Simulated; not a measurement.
# OH on Ti(0001), hcp start, 2x2 cell: photoemission fingerprints, part 3 of 5

Wanted: core-level shifts and unfolded surface bands for OH on Ti(0001), hcp start, 2x2 cell.

DFT, PBE, plane-wave PAW, default files, scalar-relativistic.

So far, work function, upper face (eV): step 2 (the clean face) 4.41; step 3 (relaxation) 3.04.

**4. Bands by layer (continued)**

A(k,E), total over k along the path and E. Zero: Fermi level.

Values in eV⁻¹, 12 rows by 16 columns, each cell a mean:
```
2.5 2.9 3.1 3.0 3.7 6.1 7.8 7.3 5.1 3.6 3.7 3.4 2.9 3.3 3.3 2.6
4.3 4.1 3.4 3.4 4.0 3.5 3.0 3.2 3.8 3.6 2.6 1.7 1.4 1.9 3.4 4.3
4.5 4.0 4.4 3.6 1.9 0.9 0.7 0.7 1.2 2.4 2.9 2.6 2.4 2.6 3.4 4.5
3.7 3.5 2.1 1.7 1.1 0.5 0.4 0.4 0.6 1.4 2.1 2.5 2.6 3.0 3.9 3.8
0.6 1.1 1.7 1.2 1.3 1.1 0.7 0.9 1.2 1.3 1.5 2.6 3.1 2.6 1.2 0.6
0.2 0.3 0.9 1.2 0.8 1.2 1.2 1.2 1.1 0.9 1.4 1.0 0.6 0.4 0.3 0.2
0.1 0.1 0.2 0.9 1.0 0.6 0.8 0.7 0.8 1.0 0.7 0.2 0.2 0.2 0.1 0.1
0.1 0.1 0.1 0.3 0.9 1.0 1.0 1.0 0.9 0.8 0.2 0.1 0.1 0.1 0.1 0.1
0.1 0.1 0.1 0.1 0.5 1.0 0.7 0.8 0.9 0.2 0.1 0.1 0.1 0.1 0.1 0.1
0.5 0.5 0.5 0.5 0.5 0.7 1.1 1.0 0.5 0.4 0.5 0.5 0.5 0.5 0.5 0.5
0.2 0.2 0.2 0.2 0.2 0.2 0.2 0.2 0.2 0.2 0.2 0.2 0.2 0.2 0.2 0.2
0.0 0.0 0.0 0.0 0.0 0.1 0.1 0.1 0.1 0.0 0.0 0.0 0.0 0.0 0.0 0.0
```
Columns: k along the path (Å⁻¹) from 0 to 3.37; rows upwards: E (eV) from -7.7 to 0.876.

A(k,E), top over k along the path and E. Zero: Fermi level.

Ten even steps from '_' (0.02 eV⁻¹) to '@' (2.00 eV⁻¹), each cell a mean:
```
::--------------==**%%@@@@@@@@##++================----==--::
++======------==++**##########**++==--====----::--========++
==========--==++++++++++++++++++++++====::........::--======
======++++**++====--::::::::::----==--::............::--====
------====++==--::......____....::--------::::::::::--------
==----::::::::....______________....::::--------------======
------::::........________________..::::::::----------------
......::............____________......::::::::----::::......
________....__..........____........................________
____________..__..................____....__________________
______________..__..............____..______________________
______________________......______..________________________
__________________..____________..__________________________
____________________..______....____________________________
________________________....________________________________
____________________________________________________________
____________________________________________________________
::::::::::::::::::::::::::::::::::::::::::::::::::::::::::::
::::::................................::..............::::::
____________________________________________________________
____________________________________________________________
____________________________________________________________
```
Columns: k along the path (Å⁻¹) from 0 to 3.37; rows upwards: E (eV) from -7.7 to 0.876.

A(k,E), middle over k along the path and E. Zero: Fermi level.

Values in eV⁻¹, 12 rows by 16 columns, each cell a mean:
```
0.42 0.59 0.89 0.93 1.02 1.60 2.13 1.96 1.33 1.05 1.13 0.97 0.88 0.88 0.61 0.43
1.05 1.03 0.79 0.75 0.91 0.85 0.62 0.70 0.91 0.81 0.58 0.43 0.41 0.58 1.02 1.05
1.60 1.26 1.17 1.01 0.60 0.25 0.17 0.19 0.37 0.74 0.88 0.86 0.85 0.91 1.13 1.59
1.52 1.40 0.86 0.62 0.35 0.14 0.11 0.12 0.19 0.47 0.67 0.72 0.71 0.88 1.43 1.52
0.21 0.48 0.68 0.39 0.40 0.38 0.25 0.30 0.41 0.40 0.53 0.97 1.20 1.08 0.51 0.21
0.07 0.09 0.39 0.42 0.23 0.30 0.35 0.33 0.26 0.27 0.54 0.43 0.24 0.16 0.09 0.07
0.04 0.04 0.09 0.40 0.32 0.17 0.18 0.16 0.23 0.38 0.32 0.07 0.06 0.05 0.04 0.04
0.02 0.02 0.03 0.15 0.40 0.30 0.28 0.30 0.31 0.38 0.06 0.03 0.03 0.03 0.02 0.02
0.01 0.01 0.02 0.03 0.20 0.43 0.28 0.34 0.41 0.07 0.03 0.02 0.02 0.02 0.02 0.01
0.01 0.01 0.02 0.02 0.04 0.16 0.38 0.30 0.08 0.03 0.02 0.02 0.02 0.01 0.01 0.01
0.01 0.01 0.01 0.01 0.02 0.03 0.05 0.04 0.03 0.02 0.01 0.01 0.01 0.01 0.01 0.01
0.01 0.01 0.01 0.01 0.01 0.01 0.02 0.02 0.01 0.01 0.01 0.01 0.01 0.01 0.01 0.01
```
Columns: k along the path (Å⁻¹) from 0 to 3.37; rows upwards: E (eV) from -7.7 to 0.876.

A(k,E), bottom over k along the path and E. Zero: Fermi level.

Ten even steps from '0' (0.01 eV⁻¹) to '9' (4.77 eV⁻¹), each cell a mean:
```
112332223479997543334332333211
444333334555555543333222234554
554322234443333443332111123455
333444443211111233321111112233
444455421000000012232222222334
543222210000000000122222223445
233211110000000001112222233332
001211111000000011111233332100
000011011110000111111222210000
000001100101110110011100000000
000000110011111100111000000000
000000101000110001000000000000
000000000100000010000000000000
000000000011001100000000000000
000000000001110010000000000000
000000000100000100000000000000
000000000001111000000000000000
000000000000000000000000000000
000000000000000000000000000000
000000000000000000000000000000
000000000000000000000000000000
000000000000000000000000000000
```
Columns: k along the path (Å⁻¹) from 0 to 3.37; rows upwards: E (eV) from -7.7 to 0.876.

Peaks of A(k,E) at the labelled points: for each region the eleven nearest the zero at most, each over 6 % of that point's highest, less those above the energy where the solved bands run out; weight and spread sum the levels within three half widths or 0.3 eV, so near peaks share levels. Peaks of the spectral function, the first 40 of 57 rows:

| point | weight on | E (eV) | A (1/eV) | weight near the peak | rms spread of levels (eV) |
| --- | --- | --- | --- | --- | --- |
| K | total | -6.16 | 0.835 | 0.517 | 0.027 |
| K | total | -1.26 | 6.806 | 6.827 | 0.276 |
| K | total | -0.76 | 4.623 | 5.856 | 0.286 |
| K | total | 0.06 | 5.911 | 4.984 | 0.18 |
| K | top | -6.16 | 0.81 | 0.515 | 0.027 |
| K | top | -2.9 | 0.097 | 0.033 | 0.03 |
| K | top | -1.3 | 1.062 | 1.06 | 0.288 |
| K | top | -0.6 | 0.848 | 0.727 | 0.252 |
| K | top | 0.18 | 1.32 | 1.089 | 0.209 |
| K | top | 0.86 | 0.61 | 0.502 | 0.246 |
| K | middle | -1.24 | 2.718 | 2.726 | 0.265 |
| K | middle | -0.06 | 1.368 | 1.017 | 0.212 |
| K | bottom | -1.26 | 3.055 | 3.028 | 0.271 |
| K | bottom | -0.74 | 2.278 | 2.646 | 0.268 |
| K | bottom | 0.08 | 3.577 | 2.832 | 0.136 |
| Γ | total | -5.72 | 1.79 | 1.387 | 0.185 |
| Γ | total | -4.7 | 1.69 | 0.964 | 0 |
| Γ | total | -3.48 | 1.704 | 0.935 | 0 |
| Γ | total | -2.76 | 1.693 | 0.976 | 0.088 |
| Γ | total | 0.76 | 10.01 | 10.78 | 0.238 |
| Γ | top | -6.12 | 0.673 | 0.468 | 0.143 |
| Γ | top | -4.7 | 0.351 | 0.196 | 0 |
| Γ | top | -3.48 | 0.499 | 0.282 | 0 |
| Γ | top | -2.76 | 0.373 | 0.218 | 0.128 |
| Γ | top | 0.02 | 1.145 | 1.643 | 0.293 |
| Γ | top | 0.52 | 2.077 | 2.767 | 0.345 |
| Γ | top | 0.82 | 2.023 | 2.483 | 0.257 |
| Γ | middle | -5.72 | 0.796 | 0.485 | 0.011 |
| Γ | middle | -4.7 | 0.474 | 0.266 | 0 |
| Γ | middle | -3.48 | 0.356 | 0.178 | 0 |
| Γ | middle | -2.76 | 0.628 | 0.384 | 0.091 |
| Γ | middle | -0.18 | 0.634 | 0.287 | 0.181 |
| Γ | middle | 0.76 | 2.621 | 3.102 | 0.253 |
| Γ | bottom | -5.72 | 0.737 | 0.434 | 0.001 |
| Γ | bottom | -4.7 | 0.864 | 0.502 | 0 |
| Γ | bottom | -3.48 | 0.848 | 0.474 | 0 |
| Γ | bottom | -2.76 | 0.691 | 0.374 | 0.038 |
| Γ | bottom | 0 | 1.838 | 2.174 | 0.284 |
| Γ | bottom | 0.76 | 5.385 | 5.186 | 0.218 |
| M | total | -6.12 | 0.881 | 0.538 | 0.038 |

The DOS has structure finer than the step of the table below, so its rows give means over 1 eV, whole bins alone (the curve runs from -23.7 to 0.675 eV). Peaks (eV: height): total -9.7: 7.18, -6.1: 13.5, -0.7: 34.3, 0.4: 35.1; Ti 3d -0.7: 30.0, 0.4: 31.2; Ti 4s -4.5: 3.20, -3.6: 4.31, -2.8: 6.42, -2.3: 5.60; O 2p -9.7: 5.09, -6.1: 11.3; Ti 4p* -0.7: 1.95, 0.2: 2.46.

* holds the states left over by the projection beside any projected weight of its own. Table of DOS by E, zero at the Fermi level; means over each step; values in states/eV/cell:

| E (eV) | total | Ti 3d | Ti 4s | O 2p | Ti 4p* | H 1s | O 2s |
| --- | --- | --- | --- | --- | --- | --- | --- |
| -23 | 0 | 0 | 0 | 0 | 0 | 0 | 0 |
| -22 | 1.98 | 0.0570 | 0.0626 | 0.0327 | 0.0225 | 0.280 | 1.51 |
| -21 | 0.0212 | 6.1e-4 | 6.7e-4 | 3.5e-4 | 2.4e-4 | 0.00300 | 0.0161 |
| -20 | 0 | 0 | 0 | 0 | 0 | 0 | 0 |
| -19 | 0 | 0 | 0 | 0 | 0 | 0 | 0 |
| -18 | 0 | 0 | 0 | 0 | 0 | 0 | 0 |
| -17 | 0 | 0 | 0 | 0 | 0 | 0 | 0 |
| -16 | 0 | 0 | 0 | 0 | 0 | 0 | 0 |
| -15 | 0 | 0 | 0 | 0 | 0 | 0 | 0 |
| -14 | 0 | 0 | 0 | 0 | 0 | 0 | 0 |
| -13 | 0 | 0 | 0 | 0 | 0 | 0 | 0 |
| -12 | 0 | 0 | 0 | 0 | 0 | 0 | 0 |
| -11 | 0 | 0 | 0 | 0 | 0 | 0 | 0 |
| -10 | 1.92 | 0.110 | 0.0776 | 1.36 | 0.0389 | 0.256 | 0.0767 |
| -9 | 0.0827 | 0.00474 | 0.00332 | 0.0586 | 0.00168 | 0.0111 | 0.00332 |
| -8 | 0 | 0 | 0 | 0 | 0 | 0 | 0 |
| -7 | 0.0141 | 0.00129 | 0.00109 | 0.0116 | 1.2e-4 | 0 | 0 |
| -6 | 4.22 | 0.373 | 0.474 | 3.34 | 0.0396 | 7.6e-5 | 7.4e-4 |
| -5 | 1.33 | 0.0349 | 1.25 | 0.0160 | 0.0281 | 1.9e-4 | 0.00311 |
| -4 | 2.95 | 0.278 | 2.55 | 0.0276 | 0.0861 | 4.7e-4 | 0.00675 |
| -3 | 5.96 | 2.08 | 3.66 | 0.0359 | 0.173 | 0.00195 | 0.00978 |
| -2 | 17.3 | 12.9 | 3.82 | 0.0700 | 0.512 | 0.00664 | 0.0162 |
| -1 | 23.8 | 21.2 | 1.44 | 0.0340 | 1.11 | 0.0153 | 0.00865 |
| 0 | 28.3 | 24.6 | 1.73 | 0.0481 | 1.89 | 0.0153 | 0.00825 |

This run's widths, added to any smearing of the DOS itself: Gaussian 0.15 eV, Lorentzian 0.2 eV plus 0.08 an eV of depth. The intensity by binding energy, zero at the Fermi level; values in % of the maximum within 13 eV:

| binding energy (eV) | 21.2 eV | 60 eV | 900 eV | 1486.7 eV | 5950 eV |
| --- | --- | --- | --- | --- | --- |
| 0 | 50.4 | 50.2 | 51.7 | 53.2 | 31.4 |
| 2 | 54.1 | 53.6 | 68.2 | 86.0 | 90.9 |
| 4 | 4.48 | 4.55 | 15.2 | 29.2 | 50.8 |
| 6 | 28.6 | 32.3 | 12.7 | 14.9 | 13.7 |
| 8 | 2.35 | 2.53 | 1.49 | 1.93 | 1.89 |
| 10 | 9.36 | 9.45 | 4.88 | 5.91 | 3.98 |
| 12 | - | 0.799 | 0.675 | 0.908 | 0.768 |
| 14 | - | 0.352 | 0.546 | 0.782 | 0.655 |
| 16 | - | 0.268 | 0.740 | 1.09 | 0.867 |
| 18 | - | 0.337 | 1.48 | 2.21 | 1.69 |
| 20 | - | 0.917 | 5.24 | 7.88 | 5.91 |
| 22 | - | 3.45 | 21.0 | 31.7 | 23.7 |

Maxima picked by a test of local sharpness, so broad peaks and shoulders can be missing; peaks within 0.45 eV of a curve's cut are left out. Valence peaks, by row:

| photon energy (eV) | binding energy (eV) | height (% of the maximum within 13 eV) | main shell | its share (%) |
| --- | --- | --- | --- | --- |
| 21.2 | 9.7 | 11.89 | O 2p | 79.84 |
| 21.2 | 6.15 | 31.8 | O 2p | 92.13 |
| 21.2 | 0.8 | 100 | Ti 3d | 98.62 |
| 60 | 9.7 | 11.99 | O 2p | 88.76 |
| 60 | 6.15 | 36.01 | O 2p | 91.22 |
| 60 | 0.8 | 100 | Ti 3d | 98.81 |
| 900 | 21.8 | 22.05 | O 2s | 98.44 |
| 900 | 9.7 | 6.124 | O 2p | 44.95 |
| 900 | 6.1 | 13.45 | O 2p | 62.59 |
| 900 | 1.7 | 72.84 | Ti 3d | 76.12 |
| 900 | 0.75 | 100 | Ti 3d | 86.9 |
| 1487 | 21.8 | 33.21 | O 2s | 98.5 |
| 1487 | 9.7 | 7.381 | O 2s | 47.27 |
| 1487 | 6.1 | 15.29 | O 2p | 46.87 |
| 1487 | 1.95 | 86.4 | Ti 4s | 50.26 |
| 1487 | 0.75 | 100 | Ti 3d | 73.45 |
| 5950 | 21.8 | 24.82 | O 2s | 97.48 |
| 5950 | 9.7 | 4.93 | O 2s | 52.34 |
| 5950 | 2.8 | 94.12 | Ti 4s | 97.65 |
| 5950 | 2.3 | 100 | Ti 4s | 95.75 |
| 5950 | 0.75 | 53.34 | Ti 4s | 80.48 |
| 5950 | 0.25 | 48.8 | Ti 4s | 83.42 |

The planar mean, electrostatic potential oscillates, so the rows of the table below give means over windows of 2.39 Å about each position, cut where the curve ends. Its maxima inside the range that stand out by 2 % of the span (Å: eV): 1.6: 4.48, 8.7: -0.307, 11.1: -0.0712, 13.3: -1.28. Its minima: 7.5: -12.9, 9.9: -12.7, 12.3: -12.6, 14.5: -12.6.

From the Fermi level. Table of planar mean, electrostatic potential by z; means over each step:

z (Å), planar mean, electrostatic potential (eV) and a bar from the least value:
```
     1.20        4.3 #############################
     3.58        4.5 ##############################
     5.97        0.5 ####################
     8.36       -6.9 ##
    10.75       -6.5 ###
    13.14       -7.5 
    15.53       -3.8 #########
    17.92        2.9 ##########################
    20.31        3.0 ##########################
    22.70        3.1 ###########################
```

The intensity has structure finer than the step of the table below, so its rows give means over 1 eV, whole bins alone (the curve runs from -23.7 to 1.38 eV). Peaks (eV: height): O K -9.7: 32.6, -6.1: 99.6; O K, E along x -6.1: 148; O K, E along y -6.1: 149; O K, E along z -9.7: 94.9; Ti L-alpha -0.8: 99.6.

Shapes are the site's partial DOS without matrix elements, which overweights lines from ligand s bands. The intensity by emission energy less the core level's binding energy, zero at the Fermi level; means over each step; values in % of the unpolarised maximum:

| emission energy less the core level's binding energy (eV) | O K | O K, E along x | O K, E along y | O K, E along z | Ti L-alpha |
| --- | --- | --- | --- | --- | --- |
| -23 | 0.251 | 0.0677 | 0.0676 | 0.617 | 0.0610 |
| -22 | 0.452 | 0.0765 | 0.0764 | 1.20 | 0.104 |
| -21 | 0.365 | 0.0871 | 0.0870 | 0.922 | 0.0846 |
| -20 | 0.234 | 0.100 | 0.1000 | 0.501 | 0.0547 |
| -19 | 0.210 | 0.116 | 0.116 | 0.397 | 0.0471 |
| -18 | 0.227 | 0.137 | 0.136 | 0.409 | 0.0476 |
| -17 | 0.269 | 0.163 | 0.163 | 0.481 | 0.0514 |
| -16 | 0.337 | 0.198 | 0.197 | 0.616 | 0.0575 |
| -15 | 0.446 | 0.245 | 0.244 | 0.850 | 0.0661 |
| -14 | 0.633 | 0.311 | 0.311 | 1.28 | 0.0777 |
| -13 | 0.995 | 0.408 | 0.408 | 2.17 | 0.0942 |
| -12 | 1.88 | 0.560 | 0.560 | 4.51 | 0.120 |
| -11 | 5.41 | 0.817 | 0.816 | 14.6 | 0.181 |
| -10 | 24.0 | 1.30 | 1.30 | 69.3 | 0.396 |
| -9 | 14.8 | 2.40 | 2.40 | 39.5 | 0.355 |
| -8 | 6.64 | 5.93 | 5.91 | 8.08 | 0.350 |
| -7 | 23.2 | 33.3 | 33.1 | 3.19 | 0.708 |
| -6 | 71.9 | 107 | 107 | 1.78 | 1.57 |
| -5 | 12.4 | 17.9 | 17.9 | 1.27 | 1.35 |
| -4 | 4.00 | 5.48 | 5.49 | 1.04 | 3.28 |
| -3 | 2.81 | 3.79 | 3.79 | 0.841 | 14.1 |
| -2 | 3.02 | 3.98 | 3.99 | 1.08 | 52.7 |
| -1 | 1.88 | 2.34 | 2.36 | 0.925 | 87.2 |
| 0 | 1.15 | 1.41 | 1.39 | 0.516 | 48.0 |

Window up to 0.7 eV. Shell moments, by row:

| element | shell | occupied states an atom | centre of occupied part (eV) | rms width of occupied part (eV) | centre up to the window's top (eV) | rms width up to the window's top (eV) |
| --- | --- | --- | --- | --- | --- | --- |
| H | 1s | 0.5819 | -15.14 | 6.74 | -14.81 | 7.034 |
| O | 2s | 1.655 | -20.62 | 4.122 | -20.54 | 4.309 |
| O | 2p | 5 | -7.106 | 2.23 | -7.042 | 2.326 |
| Ti | 4s | 0.8929 | -2.911 | 1.954 | -2.658 | 2.072 |
| Ti | 4p* | 0.1696 | -1.568 | 2.422 | -0.8071 | 2.117 |
| Ti | 3d | 2.926 | -1.26 | 1.222 | -0.7145 | 1.273 |

Shapes are the site's partial DOS without matrix elements, which overweights lines from ligand s bands. Emission peaks, by row:

| line | energy (eV) | height (%) |
| --- | --- | --- |
| O K | -9.7 | 32.7 |
| O K | -6.15 | 100 |
| O K, E along x | -6.15 | 149 |
| O K, E along y | -6.15 | 149.1 |
| O K, E along z | -9.7 | 95.08 |
| Ti L-alpha | -0.8 | 100 |

Recipe: projected DOS times atomic cross section and asymmetry factor (linear light, 30° from the polarisation), occupied states only, Fermi edge at 300 K, a Lorentzian width of 0.2 eV growing by 0.08 eV per eV of binding energy, and a resolution of 0.15 eV. Each atom is damped by exp[−depth/(λ cos θ)], θ = 0° from the normal, λ from the universal curve. Curves are cut 10 eV under the photon energy, above any shell that the free atom's threshold puts out of reach, or at the lower edge of the window: 11.2 eV at 21.2 eV, 23.8 eV at 60 eV, 23.8 eV at 900 eV, 23.8 eV at 1486.7 eV and 23.8 eV at 5950 eV. A star in tables and legends marks shells that hold the states left over by the projection (3.1 % of the filled ones), a stand-in for orbitals that the files don't project on. Matrix elements of the solid and inelastic losses aren't modelled, nor non-dipole terms, which matter above 3 keV.

How the area divides among the shells (%):

| shell | 21.2 eV | 60 eV | 900 eV | 1486.7 eV | 5950 eV |
| --- | --- | --- | --- | --- | --- |
| O 2s | 0.0 | 3.6 | 19.8 | 23.1 | 17.8 |
| O 2p | 19.6 | 20.9 | 4.3 | 2.8 | 0.5 |
| Ti 4s | 1.5 | 1.2 | 23.2 | 38.9 | 77.0 |
| Ti 3d | 77.6 | 74.0 | 51.4 | 33.6 | 4.0 |

Regions along c: top from 13.6 to 20.7 Å, middle from 10.4 to 13.6 Å, bottom from 3.5 to 10.4 Å.

States with weight above 0.08 nearest the zero at Γ of the zone, within the window kept, -6.2 to 1.0 eV (levels that the program groups as degenerate share a row):

| E (eV) | weight, total | weight, top | weight, middle | weight, bottom |
| --- | --- | --- | --- | --- |
| -0.22 | 0.92 | 0.28 | 0.23 | 0.40 |
| -0.01 | 0.89 | 0.32 | 0.02 | 0.54 |
| 0.43 | 0.96 | 0.15 | 0.31 | 0.50 |
| 0.46 | 0.94 | 0.12 | 0.23 | 0.59 |
| 0.48 | 0.38 | 0.26 | 0.10 | 0.02 |
| 0.49 | 0.40 | 0.26 | 0.11 | 0.03 |
| 0.58 | 0.30 | 0.07 | 0.19 | 0.03 |
| 0.58 | 0.32 | 0.08 | 0.20 | 0.03 |
| 0.72 | 0.92 | 0.07 | 0.15 | 0.69 |
| 0.73 | 0.92 | 0.06 | 0.14 | 0.71 |

The largest force component on a free atom is 0.011 eV/Å, so the atoms are at rest for these settings too. At the Fermi level the DOS is 31.40 states/eV a cell, and on the broadened curves Ti 3d holds 86 % of the total there.

Cost of the run (SCF, states at listed k-points and DOS, PBE, Ti16HO, 18 atoms, k-mesh 6×6×1, cutoff 420 eV): 1.8 min of wall time on 8 threads of Arm Neoverse V2, shared host.

(Part 3 of 5 ends here.)

[Logs are printed without paths, hosts, clocks, repeated set-up lines and the standing remarks that a program may print on its own settings, such as how far it seeks lower states.]

[Hosts, paths, dates, database ids (printed as entryN), source tags and the programs' standing remarks are cut or masked in the printed files.]

[Maps of the electrostatic potential energy from the program leave out the sawtooth potential of an applied field or a dipole correction, so their vacuum need not be flat; work functions include it.]
